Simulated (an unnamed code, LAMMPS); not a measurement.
# Site preference of As in place of P in glassy 67P2O5-33MgO (mol %) (80 atoms), part 3 of 4

At which site of glassy 67P2O5-33MgO (mol %) (80 atoms) does As in place of P cost least, and what about the site decides it?

unnamed code; Kohn-Sham DFT, PBE, PAW (set soft_2), plane waves.

The cell: 20 P, 5 Mg and 55 O. The quench rate of 25 K/ps far exceeds what a furnace or splat quench reaches. The starting topology of bonds comes from the classical model. The Brillouin zone is sampled at Γ only, in a cell whose shortest periodic width is 10 Å.

So far. Step 3 (Relaxation): The relaxation converged after 65 steps, 12.5 eV below its start, with a largest force component of 0.028 eV/Å. Step 5 (As on a site of P, site P20): The relaxation converged after 22 steps, 3.08 eV below its start, with a largest force component of 0.047 eV/Å.

### 6. As on a site of P, site P1

The site has 4 bonded neighbours (O4) at 1.62 Å on average. 

Input file input.yaml:

```yaml
crystal:
  lattice:
    - [10.137, 0.0, 0.0]
    - [0.0, 10.137, 0.0]
    - [0.0, 0.0, 10.137]
  atoms:
    - { symbol: As, position: [0.45702, 0.89402, 0.9401], spin: 0.6 }
    - { symbol: P, position: [0.0695, 0.82537, 0.56663] }
    - { symbol: P, position: [0.18847, 0.47702, 0.95476] }
    - { symbol: P, position: [0.63979, 0.20461, 0.19428] }
    [... atom lines 5 to 80 left out ...]
magnetization:
  spin_polarized: true
kpoints:
  mp_grid: { grid: [1, 1, 1] }
hamiltonian:
  xc: pbe
scf:
  occupations: { method: fermi_dirac, width: 0.025 }
  lower_state_search: "off"
output:
  forces: true
  eigenvalues: true
relax:
  f_tol: 0.05
  max_steps: 90
```

Started as:

```console
> dft run input.yaml --threads 4 --pin off --max-ram 8192MiB --backend cpu --events-out ev --progress --plain --runs-dir out
```

Numbers of over 12 decimals in the logs are rounded to 6 here.

Log:

```text
[...]
Crystal: 80 atoms, lattice volume = 1041.666 Å³
Basis set: ecut = 420 eV, 20341 PW (Γ), exchange–correlation on 144×144×144 points (8 copies of the dense FFT grid, shifted against one another)
Bands: 327, of which v1, the nominal top of the filled ones, is band 245 counted from 1 (244 counted from 0)
Symmetry: 1 space group operations
[...]
k-points: 1
[...]
Starting moments: Σ|m| = 3 μB on 5 of 80 sites
[...]
SCF iter   1: F=—  HF=-60112.272232 eV  |F-HF|=—  |Δ(HF+E_count)|=         —  Δρ=6.43e-2 (↑5.84e-2 ↓6.43e-2)  dr2=1.56e2  dr2_m=1.59e0  M=0.000 μB ∫|m|=0.461 μB  β_m=0.30  ethr=3.10e-3  ⟨swp⟩=7.0  Hψ=3204  notcnv=0  defer=47
[...]
SCF iter   3: F=—  HF=-60066.907137 eV  |F-HF|=—  |Δ(HF+E_count)|=    1.02e1  Δρ=1.75e-2 (↑1.74e-2 ↓1.75e-2)  dr2=7.13e0  dr2_m=4.17e-1  M=0.000 μB ∫|m|=0.257 μB  β_m=0.30  ethr=3.10e-3  ⟨swp⟩=4.0  Hψ=1774  notcnv=0  defer=152
[...]
SCF iter   7: F=—  HF=-60065.346770 eV  |F-HF|=—  |Δ(HF+E_count)|=   2.34e-2  Δρ=1.92e-3 (↑1.92e-3 ↓1.87e-3)  dr2=4.06e-3  dr2_m=3.31e-2  M=0.000 μB ∫|m|=0.094 μB  β_m=0.30  ethr=8.01e-6  ⟨swp⟩=3.0  Hψ=1158  notcnv=0  defer=148
[...]
SCF iter  12: F=-60065.360442 eV  HF=-60065.360445 eV  |F-HF|=2.43e-6  |Δ(HF+E_count)|=   4.89e-7  Δρ=1.00e-5 (↑1.00e-5 ↓9.42e-6)  dr2=4.69e-6  dr2_m=2.45e-8  M=0.000 μB ∫|m|=0.000 μB  ethr=6.08e-9  ⟨swp⟩=4.5  Hψ=2641  notcnv=0
[...]
SCF 1 converged in 12 iterations: F = -60065.360442 eV  dr2 = 4.69e-6
[...]
relax step   1: F+E_penalty+E_count = -60065.36044224 eV  Δ(F+E_penalty+E_count) = +0.000e0 eV  max|allowed force component| = 1.017e1 eV/Å  Δτ_max = 0.0000 Å  (12 SCF iters, dr2 threshold 6.25e-5 eV, accepted)
[... from here on, the SCF cycles and remarks between the steps are left out ...]
relax step   2: F+E_penalty+E_count = -60067.01181143 eV  Δ(F+E_penalty+E_count) = -1.651e0 eV  max|allowed force component| = 3.007e0 eV/Å  Δτ_max = 0.1483 Å  (6 SCF iters, dr2 threshold 1.00e-4 eV, accepted)
relax step   3: F+E_penalty+E_count = -60067.37284771 eV  Δ(F+E_penalty+E_count) = -3.610e-1 eV  max|allowed force component| = 6.884e-1 eV/Å  Δτ_max = 0.1264 Å  (7 SCF iters, dr2 threshold 1.00e-4 eV, accepted)
relax step   4: F+E_penalty+E_count = -60067.23840020 eV  Δ(F+E_penalty+E_count) = +1.344e-1 eV  max|allowed force component| = 1.138e0 eV/Å  Δτ_max = 0.2000 Å  (9 SCF iters, dr2 threshold 2.96e-5 eV, rejected (line search))
relax step   5: F+E_penalty+E_count = -60067.43506226 eV  Δ(F+E_penalty+E_count) = -6.221e-2 eV  max|allowed force component| = 1.369e-1 eV/Å  Δτ_max = 0.0927 Å  (11 SCF iters, accepted)
relax step   6: F+E_penalty+E_count = -60067.44101533 eV  Δ(F+E_penalty+E_count) = -5.953e-3 eV  max|allowed force component| = 1.302e-1 eV/Å  Δτ_max = 0.0200 Å  (9 SCF iters, accepted)
relax step   7: F+E_penalty+E_count = -60067.44765948 eV  Δ(F+E_penalty+E_count) = -6.644e-3 eV  max|allowed force component| = 1.021e-1 eV/Å  Δτ_max = 0.0342 Å  (9 SCF iters, accepted)
relax step   8: F+E_penalty+E_count = -60067.45456023 eV  Δ(F+E_penalty+E_count) = -6.901e-3 eV  max|allowed force component| = 9.832e-2 eV/Å  Δτ_max = 0.0687 Å  (7 SCF iters, dr2 threshold 6.42e-6 eV, accepted)
relax step   9: F+E_penalty+E_count = -60067.45838814 eV  Δ(F+E_penalty+E_count) = -3.828e-3 eV  max|allowed force component| = 9.389e-2 eV/Å  Δτ_max = 0.0376 Å  (6 SCF iters, dr2 threshold 5.95e-6 eV, accepted)
relax step  10: F+E_penalty+E_count = -60067.42799241 eV  Δ(F+E_penalty+E_count) = +3.040e-2 eV  max|allowed force component| = 1.296e0 eV/Å  Δτ_max = 0.2000 Å  (9 SCF iters, dr2 threshold 8.04e-6 eV, rejected (line search))
relax step  11: F+E_penalty+E_count = -60067.47087444 eV  Δ(F+E_penalty+E_count) = -1.249e-2 eV  max|allowed force component| = 2.335e-1 eV/Å  Δτ_max = 0.0970 Å  (10 SCF iters, accepted)
relax step  12: F+E_penalty+E_count = -60067.47313948 eV  Δ(F+E_penalty+E_count) = -2.265e-3 eV  max|allowed force component| = 1.508e-1 eV/Å  Δτ_max = 0.0401 Å  (6 SCF iters, dr2 threshold 4.97e-5 eV, accepted)
relax step  13: F+E_penalty+E_count = -60067.47629305 eV  Δ(F+E_penalty+E_count) = -3.154e-3 eV  max|allowed force component| = 7.633e-2 eV/Å  Δτ_max = 0.0119 Å  (6 SCF iters, dr2 threshold 9.48e-6 eV, accepted)
relax step  14: F+E_penalty+E_count = -60067.47487741 eV  Δ(F+E_penalty+E_count) = +1.416e-3 eV  max|allowed force component| = 1.344e-1 eV/Å  Δτ_max = 0.0279 Å  (9 SCF iters, rejected (line search))
relax step  15: F+E_penalty+E_count = -60067.47931256 eV  Δ(F+E_penalty+E_count) = -3.020e-3 eV  max|allowed force component| = 4.164e-2 eV/Å  Δτ_max = 0.0136 Å  (9 SCF iters, accepted)
SCF converged after 9 iterations
Magnetization: 0.0000 μB (245.0000 up, 245.0000 down)
Absolute magnetization: 0.0000 μB (∫|ρ↑−ρ↓|, with the PAW one-centre terms)
[...]
Per-site moments (μB) at R_I (Å): [(-8.212913435044686e-9, 0.665964), (-1.9358089413258092e-9, 0.611252), (1.666508704522805e-10, 0.601114), (8.278281288124017e-10, 0.615040), (-6.50328691672755e-9, 0.597302), [...]
Free energy (F): -60067.479313 eV
[...]
Internal energy: -60067.479313 eV  (E = F + TS)
E sigma→0 (E₀):  -60067.479313 eV
Fermi energy:    4.491068 eV
[...]
Σ components = -60067.479313   (vs F -60067.479313, Δ=0.00e0)
--- Forces (eV/Å), atoms counted from 1 ---
  atom   1  As    -0.00702180     0.00131748     0.00312296
  atom   2  P      0.00130279    -0.00393951    -0.02482180
  atom   3  P     -0.01402254    -0.01115254     0.00538552
  atom   4  P      0.00484902     0.00766088     0.01018679
[...]
atom  80  O     -0.00129205     0.00472957    -0.01158988
  max |Σ_I F_I| component: 5.77e-5 eV/Å
--- Band table (eV) ---
[...]
--- Relaxed structure (15 steps of the walk, 12 accepted, 0 SCFs on fresh bases) ---
  F+E_penalty+E_count = -60067.47931256 eV   max|allowed force component| = 4.164e-2 eV/Å
  atoms:
    - { symbol: As, position: [0.447761, 0.910836, 0.917758] }
    - { symbol: P, position: [0.067031, 0.820067, 0.567989] }
    - { symbol: P, position: [0.197249, 0.489884, 0.948569] }
    - { symbol: P, position: [0.640504, 0.205528, 0.196482] }
[...]
- { symbol: O, position: [0.575312, 0.492690, 0.361987] }
```

The job ended after 10 min (4 threads of Arm Neoverse N1, shared host; peak memory 2.2 GiB; 40 min of CPU time).

The relaxation converged after 15 steps, 2.12 eV below its start, with a largest force component of 0.042 eV/Å.

### 7. As on a site of P, site P17

The site has 4 bonded neighbours (O4) at 1.58 Å on average. 

Input and log are left out; they have the form of those shown for this kind of step.

Run time: 13 min. Hardware: 4 threads of Arm Neoverse N1, shared host; peak memory 2.3 GiB; 50 min of CPU time.

The relaxation converged after 20 steps, 2.41 eV below its start, with a largest force component of 0.040 eV/Å.

### 8. As on a site of P, site P15

The site has 4 bonded neighbours (O4) at 1.57 Å on average. 

input.yaml, the sections that differ from step 6:

```yaml
crystal:
  lattice:
    - [10.137, 0.0, 0.0]
    - [0.0, 10.137, 0.0]
    - [0.0, 0.0, 10.137]
  atoms:
    [... atom lines 1 to 11 left out ...]
    - { symbol: P, position: [0.81441, 0.99233, 0.29584] }
    - { symbol: P, position: [0.49312, 0.36351, 0.38133] }
    - { symbol: P, position: [0.11375, 0.64251, 0.18842] }
    - { symbol: As, position: [0.84772, 0.39591, 0.58947], spin: 0.6 }
    - { symbol: P, position: [0.83053, 0.67203, 0.52635] }
    - { symbol: P, position: [0.57281, 0.58188, 0.21771] }
    - { symbol: P, position: [0.42893, 0.59336, 0.81467] }
    [... atom lines 19 to 80 left out ...]
# magnetization, kpoints, hamiltonian, scf, output, relax: as in step 6
```

Log:

```text
[...]
Crystal: 80 atoms, lattice volume = 1041.666 Å³
Basis set: ecut = 420 eV, 20341 PW (Γ), exchange–correlation on 144×144×144 points (8 copies of the dense FFT grid, shifted against one another)
Bands: 327, of which v1, the nominal top of the filled ones, is band 245 counted from 1 (244 counted from 0)
Symmetry: 1 space group operations
[...]
k-points: 1
[...]
Starting moments: Σ|m| = 3 μB on 5 of 80 sites
[...]
SCF iter   1: F=—  HF=-60111.114201 eV  |F-HF|=—  |Δ(HF+E_count)|=         —  Δρ=6.40e-2 (↑5.86e-2 ↓6.40e-2)  dr2=1.54e2  dr2_m=1.60e0  M=0.000 μB ∫|m|=0.414 μB  β_m=0.30  ethr=3.10e-3  ⟨swp⟩=7.0  Hψ=3239  notcnv=0  defer=50
[...]
SCF iter   3: F=—  HF=-60066.359703 eV  |F-HF|=—  |Δ(HF+E_count)|=    9.99e0  Δρ=1.76e-2 (↑1.72e-2 ↓1.76e-2)  dr2=7.01e0  dr2_m=4.22e-1  M=0.000 μB ∫|m|=0.247 μB  β_m=0.30  ethr=3.10e-3  ⟨swp⟩=5.0  Hψ=1782  notcnv=0  defer=150
[...]
SCF iter   7: F=—  HF=-60064.850224 eV  |F-HF|=—  |Δ(HF+E_count)|=   2.38e-2  Δρ=1.90e-3 (↑1.90e-3 ↓1.90e-3)  dr2=4.08e-3  dr2_m=3.32e-2  M=0.000 μB ∫|m|=0.088 μB  β_m=0.30  ethr=8.16e-6  ⟨swp⟩=2.5  Hψ=1153  notcnv=0  defer=152
[...]
SCF iter  12: F=-60064.864490 eV  HF=-60064.864493 eV  |F-HF|=2.99e-6  |Δ(HF+E_count)|=   2.62e-6  Δρ=1.10e-5 (↑1.10e-5 ↓1.08e-5)  dr2=4.66e-6  dr2_m=1.58e-8  M=0.000 μB ∫|m|=0.000 μB  ethr=3.72e-9  ⟨swp⟩=4.0  Hψ=2639  notcnv=0
[...]
SCF 1 converged in 12 iterations: F = -60064.864490 eV  dr2 = 4.66e-6
[...]
relax step   1: F+E_penalty+E_count = -60064.86448955 eV  Δ(F+E_penalty+E_count) = +0.000e0 eV  max|allowed force component| = 1.183e1 eV/Å  Δτ_max = 0.0000 Å  (12 SCF iters, dr2 threshold 6.25e-5 eV, accepted)
[... from here on, the SCF cycles and remarks between the steps are left out ...]
relax step   2: F+E_penalty+E_count = -60066.54783841 eV  Δ(F+E_penalty+E_count) = -1.683e0 eV  max|allowed force component| = 3.444e0 eV/Å  Δτ_max = 0.1498 Å  (6 SCF iters, dr2 threshold 1.00e-4 eV, accepted)
relax step   3: F+E_penalty+E_count = -60066.91319094 eV  Δ(F+E_penalty+E_count) = -3.654e-1 eV  max|allowed force component| = 1.718e0 eV/Å  Δτ_max = 0.1263 Å  (6 SCF iters, dr2 threshold 1.00e-4 eV, accepted)
relax step   4: F+E_penalty+E_count = -60066.65275785 eV  Δ(F+E_penalty+E_count) = +2.604e-1 eV  max|allowed force component| = 2.327e0 eV/Å  Δτ_max = 0.2000 Å  (8 SCF iters, dr2 threshold 1.00e-4 eV, rejected (line search))
relax step   5: F+E_penalty+E_count = -60067.02808620 eV  Δ(F+E_penalty+E_count) = -1.149e-1 eV  max|allowed force component| = 4.248e-1 eV/Å  Δτ_max = 0.1000 Å  (10 SCF iters, accepted)
relax step   6: F+E_penalty+E_count = -60067.02662244 eV  Δ(F+E_penalty+E_count) = +1.464e-3 eV  max|allowed force component| = 3.530e-1 eV/Å  Δτ_max = 0.1000 Å  (7 SCF iters, dr2 threshold 1.13e-5 eV, rejected (line search))
relax step   7: F+E_penalty+E_count = -60067.04532402 eV  Δ(F+E_penalty+E_count) = -1.724e-2 eV  max|allowed force component| = 1.391e-1 eV/Å  Δτ_max = 0.0500 Å  (9 SCF iters, accepted)
relax step   8: F+E_penalty+E_count = -60067.04740452 eV  Δ(F+E_penalty+E_count) = -2.080e-3 eV  max|allowed force component| = 8.213e-2 eV/Å  Δτ_max = 0.0500 Å  (9 SCF iters, accepted)
relax step   9: F+E_penalty+E_count = -60067.04734709 eV  Δ(F+E_penalty+E_count) = +5.742e-5 eV  max|allowed force component| = 7.334e-2 eV/Å  Δτ_max = 0.0608 Å  (9 SCF iters, rejected (line search))
relax step  10: F+E_penalty+E_count = -60067.05124539 eV  Δ(F+E_penalty+E_count) = -3.841e-3 eV  max|allowed force component| = 2.393e-2 eV/Å  Δτ_max = 0.0273 Å  (9 SCF iters, accepted)
SCF converged after 9 iterations
Magnetization: 0.0000 μB (245.0000 up, 245.0000 down)
Absolute magnetization: 0.0000 μB (∫|ρ↑−ρ↓|, with the PAW one-centre terms)
[...]
Per-site moments (μB) at R_I (Å): [(-2.3088747441768043e-8, 0.603790), (2.8034158574929227e-9, 0.611601), (-5.0435266531833856e-9, 0.600153), (1.3000438305565185e-8, 0.614786), (7.121379380049543e-9, 0.597605), [...]
Free energy (F): -60067.051245 eV
[...]
Internal energy: -60067.051245 eV  (E = F + TS)
E sigma→0 (E₀):  -60067.051245 eV
Fermi energy:    4.861275 eV
[...]
Σ components = -60067.051245   (vs F -60067.051245, Δ=0.00e0)
--- Forces (eV/Å), atoms counted from 1 ---
  atom   1  P      0.00570455     0.00358650     0.00613777
  atom   2  P      0.01414662     0.00381398     0.02393318
  atom   3  P      0.00861892    -0.00183056     0.00158035
  atom   4  P     -0.00512872     0.00259348     0.00722375
[...]
atom  80  O      0.00234283     0.00365920    -0.00223203
  max |Σ_I F_I| component: 9.77e-5 eV/Å
--- Band table (eV) ---
[...]
--- Relaxed structure (10 steps of the walk, 7 accepted, 0 SCFs on fresh bases) ---
  F+E_penalty+E_count = -60067.05124539 eV   max|allowed force component| = 2.393e-2 eV/Å
  atoms:
    - { symbol: P, position: [0.458448, 0.892034, 0.940185] }
    - { symbol: P, position: [0.070148, 0.826246, 0.567156] }
    - { symbol: P, position: [0.186744, 0.476953, 0.956447] }
    - { symbol: P, position: [0.638198, 0.203731, 0.191103] }
[...]
- { symbol: O, position: [0.575867, 0.495046, 0.352989] }
```

Elapsed: 6.9 min, on 4 threads; peak memory 2.2 GiB.

The relaxation converged after 10 steps, 2.19 eV below its start, with a largest force component of 0.024 eV/Å.

Local excerpt of 11 atoms (numbers count through the whole input) about the As atom, after relaxation; x, y, z are measured from there.

```
atom      x      y      z  distance (Å)  bonds
As15   0.00   0.00   0.00          0.00      4
 O32  -0.20  -0.44  -1.53          1.60      1
 O47  -0.03   1.65   0.59          1.75      2
 O37   1.34  -0.70   0.91          1.77      2
 O63  -1.41  -0.60   0.95          1.80      2
  P7   2.79  -0.85   0.16          2.92      4
 P16  -0.22   2.88  -0.49          2.93      4
 O34   0.35   2.52  -1.79          3.11      1
 O28   2.51  -1.43  -1.19          3.13      2
  P9  -2.37  -0.35   2.16          3.23      4
 O54   3.22   0.69  -0.01          3.29      2
```

The column of bonds counts only the pairs O-P within 2.11 Å, O-Mg within 2.42 Å, O-As within 2.23 Å; other neighbours, such as metal atoms beside each other in a compound, aren't counted, and periodic images can show an atom twice.

The largest move is 0.27 Å, by O32.

### 9. As on a site of P, site P12

The site has 4 bonded neighbours (O4) at 1.56 Å on average. 

Input and log are left out; they have the form of those shown for this kind of step.

Run time: 6.2 min. Hardware: 4 threads of Arm Neoverse N1, shared host; peak memory 2.2 GiB; 24 min of CPU time.

The relaxation converged after 9 steps, 2.16 eV below its start, with a largest force component of 0.033 eV/Å.

Local excerpt of 14 atoms (numbers count through the whole input) about the As atom, after relaxation; x, y, z are measured from there.

```
atom      x      y      z  distance (Å)  bonds
As12   0.00   0.00   0.00          0.00      4
 O50  -0.19  -0.03   1.63          1.64      2
 O27   1.40   0.73  -0.55          1.67      3
 O76  -1.37   0.64  -0.90          1.76      2
 O26  -0.35  -1.63  -0.65          1.79      2
  P4  -1.87   2.11  -1.15          3.04      4
 O66   0.39  -0.21  -3.04          3.07      2
 O43   2.63  -1.03   1.38          3.14      2
 P20   0.01  -2.83  -1.56          3.23      4
Mg21   3.14   0.83   0.73          3.33      5
Mg25   1.99   0.87  -2.58          3.37      4
 O40  -2.24   2.57   0.31          3.42      2
 O46  -0.64   3.00  -1.54          3.43      2
Mg23  -1.42  -0.92   3.02          3.46      4
```

The column of bonds counts only the pairs O-P within 2.11 Å, O-Mg within 2.42 Å, O-As within 2.17 Å; other neighbours, such as metal atoms beside each other in a compound, aren't counted, and periodic images can show an atom twice.

The largest move is 0.27 Å, by O50.

[end of part 3 of 4]

[Logs are printed without paths, hosts, clocks, repeated set-up lines and the standing remarks that a program may print on its own settings, such as how far it seeks lower states.]

[Hosts, paths, dates, database ids (printed as entryN), source tags and the programs' standing remarks are cut or masked in the printed files.]
